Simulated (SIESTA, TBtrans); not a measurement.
# Transport through 21 atomic layers of GaAs(001), As-terminated, between Pt(100) leads (relaxed at zero bias, lead layers held), part 2 of 4

Aim: how much does the transmission of 21 atomic layers of GaAs(001), As-terminated, between Pt(100) leads (relaxed at zero bias, lead layers held) hang on the level of theory, and what does each level cost? The current runs along the third cell vector; the first and last atoms are layers of the leads.

SIESTA 5.4.2 and TBtrans 5.4.2; PBE, numerical atomic orbitals (DZP), PseudoDojo norm-conserving files converted to PSML; other levels are named step by step (the session's first sound run).

So far. Step 2 (Relaxing the channel): The path lists 6 of the run's 7 geometries; the energy of the last one is missing from the table. From the first geometry to the last the energy changes by -0.352 eV. Step 3 (One principal layer of the lead): SIESTA lists orbital radii in bohr. The longest on the lead's atoms, 6.39 bohr, is 3.38 Å, so two such orbitals overlap up to 6.77 Å; the nearest atoms of layers two apart are 10.12 Å apart.

### Step 4. Self-consistent junction, 0 V, case PBE, DZP, periodic

This step: PBE, numerical atomic orbitals (DZP), PseudoDojo norm-conserving files converted to PSML; periodic run of the junction (SIESTA 5.4.2).

System of this step: 21 atomic layers of GaAs(001), As-terminated, between Pt(100) leads as built, then relaxed. The cell holds 47 atoms: 26 Pt, 11 As and 10 Ga. Cell: a = 3.970 Å, b = 3.970 Å, c = 56.631 Å, α = 90.0°, β = 90.0°, γ = 90.0°. Regions: left electrode layer, 8 atoms (8 Pt); scattering region, 31 atoms (10 Pt, 11 As and 10 Ga); right electrode layer, 8 atoms (8 Pt). The structure's axis is c.

The junction runs as a periodic cell, and its Hamiltonian is saved for the transmission.

The input, DEV.fdf:

```
SystemLabel DEV
NumberOfAtoms 47
NumberOfSpecies 3
%block ChemicalSpeciesLabel
  1 78 Pt
  2 33 As
  3 31 Ga
%endblock ChemicalSpeciesLabel
LatticeConstant 1.0 Ang
%block LatticeVectors
  3.970000 0.000000 0.000000
  0.000000 3.970000 0.000000
  0.000000 0.000000 56.630683
%endblock LatticeVectors
AtomicCoordinatesFormat Ang
%block AtomicCoordinatesAndAtomicSpecies
  0.000000 0.000000 0.992500 1
  1.985000 1.985000 0.992500 1
  1.985000 0.000000 2.977500 1
  0.000000 1.985000 2.977500 1
  0.000000 0.000000 4.962500 1
  1.985000 1.985000 4.962500 1
  1.985000 0.000000 6.947500 1
  0.000000 1.985000 6.947500 1
  0.000000 -0.000000 8.955355 1
  1.985000 1.985000 8.905788 1
  1.985000 0.000000 10.854456 1
  -0.000000 1.985000 11.005508 1
  -0.000000 0.000000 12.556628 2
  1.985000 -0.000000 14.162296 3
  1.985000 1.985000 15.596073 2
  -0.000000 1.985000 17.068723 3
  0.000000 0.000000 18.517086 2
  1.985000 0.000000 19.988862 3
  1.985000 1.985000 21.451814 2
  0.000000 1.985000 22.922621 3
  -0.000000 -0.000000 24.389933 2
  1.985000 0.000000 25.856895 3
  1.985000 1.985000 27.323200 2
  0.000000 1.985000 28.789258 3
  -0.000000 -0.000000 30.256055 2
  1.985000 -0.000000 31.723092 3
  1.985000 1.985000 33.193306 2
  -0.000000 1.985000 34.656442 3
  -0.000000 -0.000000 36.128017 2
  1.985000 0.000000 37.576933 3
  1.985000 1.985000 39.049664 2
  0.000000 1.985000 40.483505 3
  -0.000000 -0.000000 42.089459 2
  1.985000 0.000000 43.642517 1
  0.000000 1.985000 43.793696 1
  0.000000 0.000000 45.695962 1
  1.985000 1.985000 45.746693 1
  1.985000 0.000000 47.715934 1
  -0.000000 1.985000 47.698203 1
  0.000000 0.000000 49.683183 1
  1.985000 1.985000 49.683183 1
  1.985000 0.000000 51.668183 1
  0.000000 1.985000 51.668183 1
  0.000000 0.000000 53.653183 1
  1.985000 1.985000 53.653183 1
  1.985000 0.000000 55.638183 1
  0.000000 1.985000 55.638183 1
%endblock AtomicCoordinatesAndAtomicSpecies
XC.Functional GGA
XC.Authors PBE
PAO.BasisSize DZP
PAO.EnergyShift 0.01 Ry
PAO.SplitNorm 0.15
Mesh.Cutoff 300 Ry
ElectronicTemperature 300 K
Spin non-polarized
MaxSCFIterations 200
SCF.MustConverge true
SCF.DM.Tolerance 0.0001
SCF.H.Tolerance 0.001 eV
SCF.Mixer.Method Pulay
SCF.Mixer.Weight 0.05
SCF.Mixer.History 10
WriteMullikenPop 1
%block kgrid.MonkhorstPack
  6 0 0 0.0
  0 6 0 0.0
  0 0 2 0.0
%endblock kgrid.MonkhorstPack
%block TS.Elecs
  Left
  Right
%endblock TS.Elecs
%block TS.Elec.Left
  HS ELEC.TSHS
  DM-init bulk
  chemical-potential Left
  semi-inf-direction -A3
  electrode-position 1
  bulk true
  Eta 0.0001 eV
  Out-of-core true
  tbt.Out-of-core false
%endblock TS.Elec.Left
%block TS.Elec.Right
  HS ELEC.TSHS
  DM-init bulk
  chemical-potential Right
  semi-inf-direction +A3
  electrode-position end -1
  bulk true
  Eta 0.0001 eV
  Out-of-core true
  tbt.Out-of-core false
%endblock TS.Elec.Right
%block TS.ChemPots
  Left
  Right
%endblock TS.ChemPots
%block TS.ChemPot.Left
  mu V/2
  contour.eq
    begin
      C-Left
      T-Left
    end
%endblock TS.ChemPot.Left
%block TS.Contour.C-Left
  part circle
  from -120.0 eV + V/2 to -10 kT + V/2
  points 40
  method g-legendre
%endblock TS.Contour.C-Left
%block TS.Contour.T-Left
  part tail
  from prev to inf
  points 10
  method g-fermi
%endblock TS.Contour.T-Left
%block TS.ChemPot.Right
  mu -V/2
  contour.eq
    begin
      C-Right
      T-Right
    end
%endblock TS.ChemPot.Right
%block TS.Contour.C-Right
  part circle
  from -120.0 eV - V/2 to -10 kT - V/2
  points 40
  method g-legendre
%endblock TS.Contour.C-Right
%block TS.Contour.T-Right
  part tail
  from prev to inf
  points 10
  method g-fermi
%endblock TS.Contour.T-Right
TS.Elecs.Neglect.Principal true
TS.Contours.Eq.Pole 2.5 eV
%block TS.Contours.nEq
  neq
%endblock TS.Contours.nEq
%block TS.Contour.nEq.neq
  part line
  from -|V|/2 - 5 kT to |V|/2 + 5 kT
  delta 0.02 eV
  method mid-rule
%endblock TS.Contour.nEq.neq
Diag.ParallelOverK true
SaveElectrostaticPotential true
DM.UseSaveDM true
SolutionMethod diagon
TS.HS.Save true
```

Started as:

```sh
$ OMP_NUM_THREADS=1 mpirun -n 4 siesta DEV.fdf > periodic.scf0.out
```

The log of the run:

```text
[set-up: chosen lines alone; mixer, timer, moment and ruler lines and repeats of a warning are left out throughout]
                           *  WELCOME TO SIESTA  *
reinit: Reading from file DEV.fdf
reinit: System Label: DEV
Semicore shell(s) with  8 electrons included in the valence for Pt
Semicore shell(s) with 10 electrons included in the valence for As
Semicore shell(s) with 10 electrons included in the valence for Ga
# WARNING: This information might be incomplete!
siesta: System type = bulk
initatomlists: Number of atoms, orbitals, and projectors:     47   872  1210
redata: Spin configuration                          = none
redata: Mesh Cutoff                                 =   300.0000 Ry
redata: Max. number of SCF Iter                     =      200
Total number of electrons:   763.000000
siesta: k-grid: Number of k-points = 46
Attempting to read DM from file... Failed...
InitMesh: MESH = 48 x 48 x 600 = 1382400
InitMesh: Mesh cutoff (required, used) =   300.000   310.242 Ry
[...]
iscf     Eharris(eV)        E_KS(eV)     FreeEng(eV)     dDmax    Ef(eV) dHmax(eV)
   scf:    1   -98127.125906  -129319.510289  -129319.594667  0.991362 -0.218682**********
   scf:    2  6147156.588391  1839605.575870  1839605.551141 90.225947 -8.091637**********
   scf:    3  -293369.327890  -141627.362236  -141627.445296 90.332707 -2.618323435.888321
   scf:    4  -142525.826396  -142869.937996  -142870.029151  0.485168 -2.465188405.907832
   scf:    5  -145357.602354  -144694.119679  -144694.243271  0.362628 -2.264925120.301226
   scf:    6  -143982.894833  -144530.520643  -144530.622209  0.185808 -2.253718145.326191
   scf:    7  -144677.191146  -144836.696183  -144836.811305  0.325154 -2.186347 33.255144
   scf:    8  -144578.315065  -144790.403275  -144790.529688  0.206101 -2.291613 88.008635
   scf:    9  -144457.629497  -144672.991752  -144673.103170  0.208812 -2.419229133.151592
   scf:   10  -144762.412115  -144872.352637  -144872.490038  0.217590 -2.339484 27.684298
   scf:   11  -144270.233303  -144717.049907  -144717.164264  0.332887 -2.720741119.587541
   scf:   12  -144158.963094  -144757.706442  -144757.808283  0.257596 -2.573340101.070918
   scf:   13  -144829.301381  -144896.402386  -144896.545227  0.155420 -2.681025 22.640316
   scf:   14  -144873.673085  -144897.164473  -144897.303974  0.165551 -2.762408 17.272482
   scf:   15  -144899.455715  -144899.256862  -144899.404420  0.035280 -2.755378 16.793290
   scf:   16  -144906.097080  -144903.918200  -144904.068838  0.023003 -2.764049  6.340486
   scf:   17  -144898.381118  -144903.465835  -144903.616172  0.046459 -2.806513  8.296231
   scf:   18  -144904.588623  -144904.954355  -144905.106656  0.036427 -2.810196  1.628410
   scf:   19  -144904.900387  -144904.968672  -144905.121244  0.006568 -2.823634  1.394801
   scf:   20  -144904.985457  -144904.993802  -144905.146576  0.005284 -2.823303  0.845078
   scf:   21  -144904.989162  -144904.999997  -144905.153094  0.003700 -2.825431  0.772699
   scf:   22  -144904.950269  -144904.992982  -144905.146181  0.004140 -2.829046  0.946009
   scf:   23  -144905.011857  -144905.011541  -144905.165243  0.003869 -2.833215  0.243206
   scf:   24  -144905.013393  -144905.012840  -144905.166643  0.002753 -2.836053  0.254158
   scf:   25  -144905.014844  -144905.014185  -144905.168050  0.002645 -2.838543  0.148209
   scf:   26  -144905.012555  -144905.013947  -144905.167854  0.000555 -2.839291  0.232132
   scf:   27  -144905.014442  -144905.014614  -144905.168533  0.000721 -2.839147  0.052914
   scf:   28  -144905.014005  -144905.014530  -144905.168446  0.000614 -2.839449  0.139012
   scf:   29  -144905.014804  -144905.014763  -144905.168680  0.000284 -2.839700  0.056208
   scf:   30  -144905.014838  -144905.014838  -144905.168754  0.000274 -2.839884  0.027837
   scf:   31  -144905.014858  -144905.014849  -144905.168768  0.000107 -2.839833  0.027540
   scf:   32  -144905.014844  -144905.014864  -144905.168801  0.000354 -2.839785  0.019301
   scf:   33  -144905.014883  -144905.014874  -144905.168811  0.000070 -2.839725  0.011385
   scf:   34  -144905.014897  -144905.014888  -144905.168822  0.000173 -2.839480  0.007918
   scf:   35  -144905.014891  -144905.014890  -144905.168824  0.000074 -2.839393  0.008295
   scf:   36  -144905.014895  -144905.014893  -144905.168827  0.000055 -2.839314  0.004343
   scf:   37  -144905.014891  -144905.014892  -144905.168828  0.000063 -2.839221  0.003074
   scf:   38  -144905.014891  -144905.014892  -144905.168828  0.000012 -2.839226  0.004396
   scf:   39  -144905.014887  -144905.014890  -144905.168828  0.000029 -2.839194  0.005239
   scf:   40  -144905.014883  -144905.014887  -144905.168829  0.000057 -2.839150  0.002146
   scf:   41  -144905.014889  -144905.014888  -144905.168829  0.000036 -2.839120  0.001627
   scf:   42  -144905.014886  -144905.014887  -144905.168829  0.000015 -2.839109  0.001675
   scf:   43  -144905.014887  -144905.014887  -144905.168830  0.000014 -2.839097  0.001374
   scf:   44  -144905.014886  -144905.014887  -144905.168830  0.000007 -2.839092  0.001290
   scf:   45  -144905.014887  -144905.014887  -144905.168830  0.000012 -2.839081  0.001099
   scf:   46  -144905.014886  -144905.014886  -144905.168830  0.000009 -2.839075  0.000611
SCF Convergence by DM+H criterion
max |DM_out - DM_in|         :     0.0000087634
max |H_out - H_in|      (eV) :     0.0006111555
SCF cycle converged after 46 iterations
[...]
siesta: E_KS(eV) =          -144905.0149
[...]
Max    0.206454    constrained
[...]
siesta: Final energy (eV):
siesta:  Band Struct. =  -22338.292265
siesta:       Kinetic =   66285.250154
siesta:       Hartree =  427798.622771
siesta:         Edftu =       0.000000
siesta:       Eso     =       0.000000
siesta:    Ext. field =       0.000000
siesta:         Exch. =  -27944.089273
siesta:         Corr. =   -1682.636434
siesta:     Bulk bias =       0.000000
siesta:   Exch.-corr. =  -29626.725707
siesta:  Ion-electron = -923685.127615
siesta:       Ion-ion =  314322.965511
siesta:       Ekinion =       0.000000
siesta: D3 dispersion =       0.000000
siesta:         Total = -144905.014886
siesta:         Fermi =      -2.839075
[...]
WARNING: BASIS_ENTHALPY and BASIS_HARRIS_ENTHALPY files are deprecated. They will be removed in future releases.
[...]
Job completed
Job completed
```

It took 28 min on 4 MPI ranks of Arm Neoverse V1, shared host; peak memory 2.1 GiB.

This step gave:

```yaml
free_energy: -144905.1688 eV
fermi_energy: -2.839 eV
orbitals: 872
lead_step: 0.004015 eV
```

This run is periodic; the leads' self-energies come in only at the next step. Counted from each run's Fermi level, the end layer's on-site energies lie 0.0040 eV from those of the bulk electrode, a small step on average.

(Part 2 of 4 ends here.)

[Logs are printed without paths, hosts, clocks, repeated set-up lines and the standing remarks that a program may print on its own settings, such as how far it seeks lower states.]

[Hosts, paths, dates, database ids (printed as entryN), source tags and the programs' standing remarks are cut or masked in the printed files.]

[The hand estimate by Mott's formula is printed only where it lies within 25 % of the full integral.]
